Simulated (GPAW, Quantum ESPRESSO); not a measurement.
# Cl K-edge XANES of LiCl (Fm-3m), part 2 of 5

Do two independent programs agree on the Cl K edge of LiCl (Fm-3m)? The same cell and functional are run with XSpectra and with GPAW.

Quantum ESPRESSO 7.5 and GPAW 26.7.0; core-hole supercells, plane-wave PAW PBE.

So far. Step 2 (Ground state of the crystal (Quantum ESPRESSO)): The mesh shows a gap of 6.33 eV, so the hole is first treated in a charged cell, without the excited electron. Step 3 (Spectrum without a core hole, Cl atom 1 (Quantum …): Main maxima below 24 eV (height): 4.1 eV (2.28), 5.1 eV (2.89), 7.8 eV (1.11), 16.2 eV (1.24), 19.1 eV (1.03) and 22.7 eV (1.32). A K edge sees empty p states on the absorber.

The database entry behind the starting cell differs from later determinations by our own check (0.1 to 0.3 % short, probably kX units), so it need not match the best structure at ambient conditions.

## (6) The atom with a core hole (Quantum ESPRESSO)

Level of this step: all-electron atom with a core hole and its PAW potential, PBE, scalar-relativistic (Quantum ESPRESSO).

The frozen core must hold the hole, so the absorber gets a data set of its own.

File Cl.pbe-nl-kjpaw-1sch.ld1.in:

```
&input
   title='Cl', zed=17., rel=1, iswitch=3, dft='PBE',
   config='1s1 2s2 2p6 3s2 3p6 3d-1'
/
&inputp
   file_pseudopw='Cl.pbe-nl-kjpaw-1sch.UPF', author='',
   lpaw=.true.,
   pseudotype=3,
   lloc=2,
   which_augfun='PSQ',
   rmatch_augfun_nc=.true.,
   nlcc=.true.,
   new_core_ps=.true.,
   rcore=1.3,
   tm=.true.,
   zval=8,
   lgipaw_reconstruction=.true., use_paw_as_gipaw=.true.
/
5
3S  1  0  2.00  0.00  1.20  1.30  0.0
3S  1  0  0.00  6.20  1.20  1.30  0.0
3P  2  1  6.00  0.00  1.30  1.60  0.0
3P  2  1  0.00  3.20  1.30  1.60  0.0
3D  3  2  0.00  1.50  1.10  1.10  0.0
```

Run with:

```
ld1.x < Cl.pbe-nl-kjpaw-1sch.ld1.in > Cl.pbe-nl-kjpaw-1sch.ld1.out
```

The program printed:

```text
     [... banner and references ...]
PAW data will be used for GIPAW calculation
     --------------------------- All-electron run ----------------------------

     Cl
     scalar relativistic calculation

     atomic number is 17.00
     dft =PBE   lsd =0 sic =0 latt =0  beta=0.20 tr2=1.0E-14
     Exchange-correlation= PBE
                           (   1   4   3   4   0   0   0)
     mesh =1157 r(mesh) = 101.16842 a.u. xmin = -7.00 dx = 0.01250
     1 Ry =  13.60569312 eV, c = 137.03599908

     n l     nl                  e(Ry)          e(Ha)          e(eV)
     1 0     1S 1( 1.00)      -215.1942      -107.5971     -2927.8666
     2 0     2S 1( 2.00)       -21.0143       -10.5071      -285.9135
     2 1     2P 1( 6.00)       -16.9251        -8.4626      -230.2781
[...]
final scf error:  9.1E-15 reached in  31 iterations

     Etot =    -714.847720 Ry,    -357.423860 Ha,   -9725.998713 eV

     Ekin =     717.239954 Ry,     358.619977 Ha,    9758.546711 eV
     Encl =   -1746.843497 Ry,    -873.421748 Ha,  -23767.016554 eV
     Eh   =     362.042744 Ry,     181.021372 Ha,    4925.842475 eV
     Exc  =     -47.286922 Ry,     -23.643461 Ha,    -643.371346 eV

     normalization and overlap integrals

     s(1S/1S) =  1.000000  <r> =   0.0894  <r2> =    0.0107  r(max) =   0.0588
     s(1S/2S) = -0.001307
     s(1S/3S) = -0.000421
     s(2S/2S) =  1.000000  <r> =   0.4239  <r2> =    0.2132  r(max) =   0.3471
     s(2S/3S) = -0.000230
     s(2P/2P) =  1.000000  <r> =   0.3781  <r2> =    0.1774  r(max) =   0.2842
     s(2P/3P) = -0.000171
     s(3S/3S) =  1.000000  <r> =   1.4352  <r2> =    2.3991  r(max) =   1.1964
     s(3P/3P) =  1.000000  <r> =   1.6606  <r2> =    3.3290  r(max) =   1.2895

[...]
final scf error:  9.1E-15 reached in  31 iterations

     Etot =    -714.847720 Ry,    -357.423860 Ha,   -9725.998713 eV

     Ekin =     717.239954 Ry,     358.619977 Ha,    9758.546711 eV
     Encl =   -1746.843497 Ry,    -873.421748 Ha,  -23767.016554 eV
     Eh   =     362.042744 Ry,     181.021372 Ha,    4925.842475 eV
     Exc  =     -47.286922 Ry,     -23.643461 Ha,    -643.371346 eV

     normalization and overlap integrals

     s(1S/1S) =  1.000000  <r> =   0.0894  <r2> =    0.0107  r(max) =   0.0588
     s(1S/2S) = -0.001307
     s(1S/3S) = -0.000421
     s(2S/2S) =  1.000000  <r> =   0.4239  <r2> =    0.2132  r(max) =   0.3471
     s(2S/3S) = -0.000230
     s(2P/2P) =  1.000000  <r> =   0.3781  <r2> =    0.1774  r(max) =   0.2842
     s(2P/3P) = -0.000171
     s(3S/3S) =  1.000000  <r> =   1.4352  <r2> =    2.3991  r(max) =   1.1964
     s(3P/3P) =  1.000000  <r> =   1.6606  <r2> =    3.3290  r(max) =   1.2895

     ------------------------ End of All-electron run ------------------------

     ---------------------- Testing the pseudopotential ----------------------

     Cl
     scalar relativistic calculation

     atomic number is 17.00   valence charge is  8.00
     dft = SLA  PW   PBX  PBC   lsd =0 sic =0 latt =0  beta=0.20 tr2=1.0E-14
     mesh =1157 r(mesh) = 101.16842 xmin = -7.00 dx = 0.01250

     n l     nl             e AE (Ry)        e PS (Ry)    De AE-PS (Ry)
     1 0     3S   1( 2.00)       -1.70581       -1.70583        0.00002
     2 1     3P   1( 6.00)       -0.76300       -0.76301        0.00001

     eps = 1.2E-16  iter =  4

     Etot =    -714.847720 Ry,    -357.423860 Ha,   -9725.998713 eV
     Etotps =   -80.606261 Ry,     -40.303131 Ha,   -1096.704054 eV

     Ekin =      52.192744 Ry,      26.096372 Ha,     710.118458 eV
     Encl =    -121.813522 Ry,     -60.906761 Ha,   -1657.357401 eV
     Ehrt =      36.301432 Ry,      18.150716 Ha,     493.906148 eV
     Ecxc =     -47.286915 Ry,     -23.643458 Ha,    -643.371259 eV
     (Ecc =      -0.404578 Ry,      -0.202289 Ha,      -5.504558 eV)

     ---------------------- End of pseudopotential test ----------------------
```

Run time: 0.8 s. Hardware: 1 MPI rank of Intel Xeon 6975P-C (Granite Rapids), shared host; peak memory 0.12 GiB.

Removing the core electron and adding it to the valence shell costs the free atom 2830.3 eV.

## (7) Supercell with FCH, Cl atom 1 (Quantum ESPRESSO)

The holes are 6.3 Å apart. The excited electron is left out and a uniform background balances the charge.

File scf.in:

```
&control
   calculation='scf', prefix='x', pseudo_dir='../pp', outdir='tmp', tprnfor=.true.
/
&system
   ibrav=0, nat=12, ntyp=3, nbnd=34
   ecutwfc=51, ecutrho=360
   occupations='fixed'
   tot_charge=1
/
&electrons
   conv_thr=1.2e-07, electron_maxstep=120
   mixing_beta=0.5
/
ATOMIC_SPECIES
Cl0 1.0 Cl.pbe-nl-kjpaw-1sch.UPF
Cl 1.0 Cl.pbe-nl-kjpaw.UPF
Li 1.0 Li.pbe-sl-kjpaw.UPF
CELL_PARAMETERS angstrom
  2.56477000 5.12954000 2.56477000
  5.12954000 -2.56477000 -2.56477000
  -2.56477000 5.12954000 -2.56477000
ATOMIC_POSITIONS crystal
Cl0  0.75000000 0.00000000 0.75000000
Cl   0.25000000 0.33333333 0.91666667
Cl   0.75000000 0.66666667 0.08333333
Cl   0.75000000 0.33333333 0.41666667
Cl   0.25000000 0.66666667 0.58333333
Cl   0.25000000 0.00000000 0.25000000
Li   0.00000000 0.00000000 0.00000000
Li   0.50000000 0.33333333 0.16666667
Li   0.00000000 0.66666667 0.33333333
Li   0.00000000 0.33333333 0.66666667
Li   0.50000000 0.66666667 0.83333333
Li   0.50000000 0.00000000 0.50000000
K_POINTS automatic
3 4 4 0 0 0
```

Run with:

```
OMP_NUM_THREADS=1 mpirun --oversubscribe --bind-to none -np 4 pw.x -nk 4 -in scf.in > scf.out
```

The program printed:

```text
     [... banner and references ...]
[banner, memory and clock lines left out]
using ibrav=0 with symmetry is DISCOURAGED, use correct ibrav instead

     G-vector sticks info

     bravais-lattice index     =            0
     lattice parameter (alat)  =      11.8720  a.u.
     unit-cell volume          =    1366.2278 (a.u.)^3
     number of atoms/cell      =           12
     number of atomic types    =            3
     number of electrons       =        60.00
     number of Kohn-Sham states=           34
     kinetic-energy cutoff     =      51.0000  Ry
     charge density cutoff     =     360.0000  Ry
     scf convergence threshold =      1.2E-07
     mixing beta               =       0.5000
     number of iterations used =            8  plain     mixing
     Exchange-correlation= SLA  PW   PBX  PBC
                           (   1   4   3   4   0   0   0)

     celldm(1)=  11.871973  celldm(2)=   0.000000  celldm(3)=   0.000000
     celldm(4)=   0.000000  celldm(5)=   0.000000  celldm(6)=   0.000000

     crystal axes: (cart. coord. in units of alat)
               a(1) = (   0.408248   0.816497   0.408248 )
               a(2) = (   0.816497  -0.408248  -0.408248 )
               a(3) = (  -0.408248   0.816497  -0.408248 )

     reciprocal axes: (cart. coord. in units 2 pi/alat)
               b(1) = (  0.612372  0.612372  0.612372 )
               b(2) = (  0.816497 -0.000000 -0.816497 )
               b(3) = ( -0.204124  0.612372 -1.020621 )

     PseudoPot. #1 for Cl:     Pseudo is Projector augmented-wave + core cor, Zval =  8.0

     PseudoPot. #2 for Cl:     Pseudo is Projector augmented-wave + core cor, Zval =  7.0

[...]
Davidson diagonalization with overlap
     ethr =  2.22E-09,  avg # of iterations =  2.0

     total energy              =    -569.20822663 Ry
     estimated scf accuracy    <       0.00000015 Ry

     iteration #  9     ecut=    51.00 Ry     beta= 0.50
     Davidson diagonalization with overlap
     ethr =  2.50E-10,  avg # of iterations =  4.0

     End of self-consistent calculation

          k = 0.0000 0.0000 0.0000 (  8463 PWs)   bands (ev):

   -41.7077 -41.7058 -41.7053 -41.7053 -41.6842 -41.6834 -17.2491 -11.2452
   -10.7682 -10.7652 -10.4884 -10.4856  -4.5692  -4.5539  -4.5406  -0.5151
    -0.4053  -0.1091  -0.0899   0.3288   0.3461   0.3648   0.6410   1.1239
     1.2234   1.4143   1.4388   1.8826   2.0763   2.0866   7.5098   8.6805
     9.5508  10.0869

     [... bands of 16 further k-points ...]

     highest occupied, lowest unoccupied level (ev):     2.0866    7.5098

!    total energy              =    -569.20822670 Ry
     total all-electron energy =     -5421.792537 Ry
     estimated scf accuracy    <          5.6E-09 Ry

     The total energy is the sum of the following terms:
     one-electron contribution =     -70.71789899 Ry
     hartree contribution      =      51.64534614 Ry
     xc contribution           =     -63.90683144 Ry
     ewald contribution        =    -200.48439314 Ry
     one-center paw contrib.   =    -285.74444927 Ry

     convergence has been achieved in   9 iterations

     Forces acting on atoms (cartesian axes, Ry/au):

     atom    1 type  1   force =     0.00000000    0.00000000    0.00000000
     atom    2 type  2   force =    -0.00691899    0.00000000    0.00691899
     atom    3 type  2   force =    -0.00030376    0.00000000    0.00030376
[...]
atom   11 type  3   force =    -0.03323142   -0.00317280   -0.00314233
     atom   12 type  3   force =    -0.00285083   -0.03290864   -0.00285083

     Total force =     0.082990     Total SCF correction =     0.000039

     XML data file, charge density, pseudopotentials, collected wavefunctions
```

Elapsed: 21 s, on 4 MPI ranks; peak memory 0.2 GiB; 82 s of CPU time.

Energy with the hole: -73767.245 eV, cores included.

## (8) Spectrum with FCH, Cl atom 1 (Quantum ESPRESSO)

The Lanczos recursion gives the spectrum without computing empty bands; each polarisation needs a run of its own on the full k mesh. xe0 is set between filled and empty states, and states below it are cut. The file of filecore holds the core orbital, taken from the hole-free data set.

File xspectra.in:

```
&input_xspectra
   calculation='xanes_dipole', edge='K'
   prefix='x', outdir='tmp', xiabs=1, xe0=4.7982
   xonly_plot=.false., x_save_file='xanes.sav'
   xniter=3000, xcheck_conv=20, xerror=0.005
   xcoordcrys=.false., xepsilon(1)=1, xepsilon(2)=0, xepsilon(3)=0
/
&plot
   xnepoint=413, xemin=-10, xemax=45, terminator=.true., cut_occ_states=.true.
   xgamma=0.4
/
&pseudos
   filecore='../Cl.wfc'
/
&cut_occ
   cut_desmooth=0.1, cut_stepl=0.05, cut_stepu=0.05, cut_ierror=1e-5
/
4 5 5 0 0 0
```

xspectra_1.in, as its differences from xspectra.in of step 8:

```diff
@@ -5,3 +5,3 @@
    xniter=3000, xcheck_conv=20, xerror=0.005
-   xcoordcrys=.false., xepsilon(1)=1, xepsilon(2)=0, xepsilon(3)=0
+   xcoordcrys=.false., xepsilon(1)=0, xepsilon(2)=1, xepsilon(3)=0
 /
```

Run with:

```
OMP_NUM_THREADS=1 mpirun --oversubscribe --bind-to none -np 4 xspectra.x -nk 4 -in xspectra.in > xspectra.out
```

The program printed:

```text
     [... banner and references ...]
Reading input_file

     calculation: xanes_dipole

     xepsilon  [cartesian coordinates]:   1.000000   0.000000   0.000000

     xonly_plot: FALSE
        => complete calculation: Lanczos + spectrum plot

     filecore (core-wavefunction file): ../Cl.wfc

     main plot parameters:
        cut_occ_states: TRUE
        gamma_mode:  constant
        -> using xgamma [eV]:  0.40
        xemin [eV]: -10.00
        xemax [eV]:  45.00
        xnepoint:  413
        xe0 [eV]:   4.798200 (energy zero read in input file)

     WARNING: variable ef_r is obsolete

                      Reading SCF save directory: x.save

     tmp/x.save/

     Exchange-correlation= PBE
                           (   1   4   3   4   0   0   0)

     G-vector sticks info

                           Getting the Fermi energy

     From SCF save directory:
        ehomo [eV]:    2.0866 (highest occupied level)
        elumo [eV]:    7.5098 (lowest occupied level)
        ef    [eV]:    2.0866

     -> ef (in eV) will be written in x_save_file

                           Energy zero of the spectrum

     -> ef will NOT be used as energy zero of the spectrum
       (because xe0 read in input file)

     G-vector sticks info

     bravais-lattice index     =            0
     lattice parameter (alat)  =      11.8720  a.u.
     unit-cell volume          =    1366.2278 (a.u.)^3
     number of atoms/cell      =           12
     number of atomic types    =            3
     number of electrons       =        60.00
     number of Kohn-Sham states=           34
     kinetic-energy cutoff     =      51.0000  Ry
     charge density cutoff     =     360.0000  Ry
     Exchange-correlation= PBE
                           (   1   4   3   4   0   0   0)

     celldm(1)=  11.871973  celldm(2)=   0.000000  celldm(3)=   0.000000
     celldm(4)=   0.000000  celldm(5)=   0.000000  celldm(6)=   0.000000

     crystal axes: (cart. coord. in units of alat)
               a(1) = (   0.408248   0.816497   0.408248 )
               a(2) = (   0.816497  -0.408248  -0.408248 )
               a(3) = (  -0.408248   0.816497  -0.408248 )

     reciprocal axes: (cart. coord. in units 2 pi/alat)
               b(1) = (  0.612372  0.612372  0.612372 )
               b(2) = (  0.816497 -0.000000 -0.816497 )
               b(3) = ( -0.204124  0.612372 -1.020621 )

     PseudoPot. #1 for Cl:     Pseudo is Projector augmented-wave + core cor, Zval =  8.0

     PseudoPot. #2 for Cl:     Pseudo is Projector augmented-wave + core cor, Zval =  7.0

     PseudoPot. #3 for Li:     Pseudo is Projector augmented-wave, Zval =  3.0

     atomic species   valence    mass     pseudopotential
     Cl0               8.00     1.00000     Cl( 1.00)
     Cl                7.00     1.00000     Cl( 1.00)
     Li                3.00     1.00000     Li( 1.00)

      4 Sym. Ops., with inversion, found

   Cartesian axes

     site n.     atom                  positions (alat units)
         1        Cl0    tau(   1) = (  -0.0000000   1.2247449  -0.0000000  )
         2        Cl     tau(   2) = (  -0.0000000   0.8164966  -0.4082483  )
         3        Cl     tau(   3) = (   0.8164966   0.4082483   0.0000000  )
         4        Cl     tau(   4) = (   0.4082483   0.8164966   0.0000000  )
         5        Cl     tau(   5) = (   0.4082483   0.4082483  -0.4082483  )
         6        Cl     tau(   6) = (   0.0000000   0.4082483   0.0000000  )
         7        Li     tau(   7) = (   0.0000000   0.0000000   0.0000000  )
         8        Li     tau(   8) = (   0.4082483   0.4082483   0.0000000  )
         9        Li     tau(   9) = (   0.4082483  -0.0000000  -0.4082483  )
        10        Li     tau(  10) = (  -0.0000000   0.4082483  -0.4082483  )
        11        Li     tau(  11) = (   0.4082483   0.8164966  -0.4082483  )
        12        Li     tau(  12) = (   0.0000000   0.8164966   0.0000000  )

     number of k points=   100

     Number of k-points >= 100: set verbosity='high' to print them.

     Dense  grid:   157539 G-vectors     FFT dimensions: (  72,  72,  72)

     Smooth grid:    67179 G-vectors     FFT dimensions: (  54,  54,  54)

     The potential is recalculated from file :
     tmp/x.save/charge-density

     Starting wfcs are   54 atomic wfcs
     Checking if some PAW data can be deallocated...

               Reading core wavefunction file for the absorbing atom

     ../Cl.wfc successfully read

                              Attributing the PAW radii
                     for the absorbing atom [units: Bohr radius]

        PAW proj 1: r_paw(l= 0)= 1.95  (1.5*r_cut)
        PAW proj 2: r_paw(l= 0)= 1.95  (1.5*r_cut)
        PAW proj 3: r_paw(l= 1)= 2.40  (1.5*r_cut)
        PAW proj 4: r_paw(l= 1)= 2.40  (1.5*r_cut)

        NB: The calculation will not necessary use all these r_paw values.
            - For a edge in the electric-dipole approximation,
              only the r_paw(l=1) values are used.
            - For a K edge in the electric-quadrupole approximation,
              only the r_paw(l=2) values are used.

            - For a L2 or L3 edge in the electric-quadrupole approximation,

              all projectors (s, p and d) are used.

                          Starting XANES calculation
                     in the electric dipole approximation

     Method of calculation based on the Lanczos recursion algorithm
        - STEP 1: Construction of a kpoint-dependent Lanczos basis,
          in which the Hamiltonian is tridiagonal (each 'iter'
          corresponds to the calculation of one more Lanczos vector)
        - STEP 2: Calculation of the cross-section as a continued fraction
          averaged over the k-points.

     ... Begin STEP 1 ...

        Radial transition matrix element(s) used in the calculation of the
        initial vector of the Lanczos basis (|tilde{phi}_abs> normalized)
        | For PAW proj. (l=1) #1: radial matrix element =   0.018887608
        | For PAW proj. (l=1) #2: radial matrix element =   0.026028373

NB: the    25 k-point are not all listed below because npool=  4
        |-------------------------------------------------------------
        ! k-point #     1:  ( 0.0000,  0.0000,  0.0000),  0.0200,   1
        |-------------------------------------------------------------
 okvan= T
        |   Norm of the initial Lanczos vector: 0.17843930E-01
        |   Estimated error at iter     20:   1.00529244
        |   Estimated error at iter     40:   0.21955204
        |   Estimated error at iter     60:   0.13393651
        |   Estimated error at iter     80:   0.08550411
        |   Estimated error at iter    100:   0.14233897
[...]
!   => CONVERGED at iter    320 with error=  0.00478770
        |-------------------------------------------------------------
        ! k-point #     2:  (-0.0408,  0.1225, -0.2041),  0.0200,   1
        |-------------------------------------------------------------
 okvan= T
        |   Norm of the initial Lanczos vector: 0.17840843E-01
[...]
!   => CONVERGED at iter    480 with error=  0.00447048
        |-------------------------------------------------------------
     [... 22 further k-points ...]
        ! k-point #    25:  ( 0.4899,  0.4899, -1.4697),  0.0200,   1
        |-------------------------------------------------------------
 okvan= T
        |   Norm of the initial Lanczos vector: 0.17841067E-01
[...]
|   Estimated error at iter    420:   0.01042897
        |   Estimated error at iter    440:   0.00969866
        |   Estimated error at iter    460:   0.00920903
        !   => CONVERGED at iter    480 with error=  0.00496021

     Results of STEP 1 successfully written in x_save_file
     x_save_file name:
     ->  xanes.sav
     x_save_file version:  2

     ... End STEP 1 ...

     ... Begin STEP 2 ...

     The spectrum is calculated using the following parameters:
        xe0 [eV]:    4.7982
        the occupied states are elimintate from the spectrum
        xemin [eV]: -10.00
        xemax [eV]:  45.00
        xnepoint:  413
        constant broadening parameter [eV]:    0.400
        Core level energy [eV]:  -2822.
         (from electron binding energy of neutral atoms in X-ray data booklet)

     Cross-section successfully written in xanes.dat

     ... End STEP 2 ...

                                END JOB XSpectra
```

Wall time 99 s (4 MPI ranks); peak memory 0.15 GiB; 6.6 min of CPU time.

The Cl K spectrum, Cl atom 1, full core hole (charged cell) (energy from the lowest empty level; intensity scaled to a mean of 1 over the first 20 eV; the points at xe0, where the cut of filled states can leave a spike, are interpolated):

| E (eV) | intensity |
| --- | --- |
| -2.0 | 0.05 |
| -1.0 | 0.08 |
| 0.0 | 0.14 |
| 1.0 | 0.39 |
| 2.0 | 1.16 |
| 3.0 | 1.75 |
| 4.0 | 2.88 |
| 5.0 | 2.06 |
| 6.0 | 1.13 |
| 7.0 | 0.62 |
| 8.0 | 0.72 |
| 9.0 | 0.53 |
| 10.0 | 0.45 |
| 11.0 | 0.40 |
| 12.0 | 0.51 |
| 13.0 | 0.78 |
| 14.0 | 0.80 |
| 15.0 | 1.11 |
| 16.0 | 1.24 |
| 17.0 | 1.13 |
| 18.0 | 0.91 |
| 19.0 | 0.87 |
| 20.0 | 0.80 |
| 21.0 | 0.91 |
| 22.0 | 1.18 |
| 23.0 | 1.23 |
| 24.0 | 1.28 |
| 25.0 | 0.86 |
| 26.0 | 0.91 |
| 27.0 | 1.01 |
| 28.0 | 1.20 |
| 29.0 | 1.17 |
| 30.0 | 1.32 |
| 31.0 | 1.25 |
| 32.0 | 1.28 |

Main maxima below 24 eV (height): 3.8 eV (2.90), 8.1 eV (0.72), 16.3 eV (1.28) and 23.6 eV (1.37). 

The hole costs E(hole) − E(ground) = 2831.09 eV, and the lowest empty level of the hole cell lies at 7.51 eV, which puts the zero at 2838.60 eV. One term is added: -17.92 eV, since the hole is spin-paired here and a spin-polarised one costs that much less in the free atom (computed apart). The photon energy is then 2820.68 eV. The functional and the charged cell's background leave an error of a few eV in such absolute values.

(Continued in part 3 of 5.)

[Banner, clock and machine lines of the logs are left out without a mark of their own.]

[Logs are printed without paths, hosts, clocks, repeated set-up lines and the standing remarks that a program may print on its own settings, such as how far it seeks lower states.]

[Hosts, paths, dates, database ids (printed as entryN), source tags and the programs' standing remarks are cut or masked in the printed files.]

[Lists of maxima count a maximum above −3 eV only where it reaches 4 % of the highest in the window and stands out from its surroundings by 2 % of it (1.5 % where it reaches 55 %); shoulders and weaker maxima are passed over, and of the rest the first, up to two pre-edge ones and the few strongest are named.]
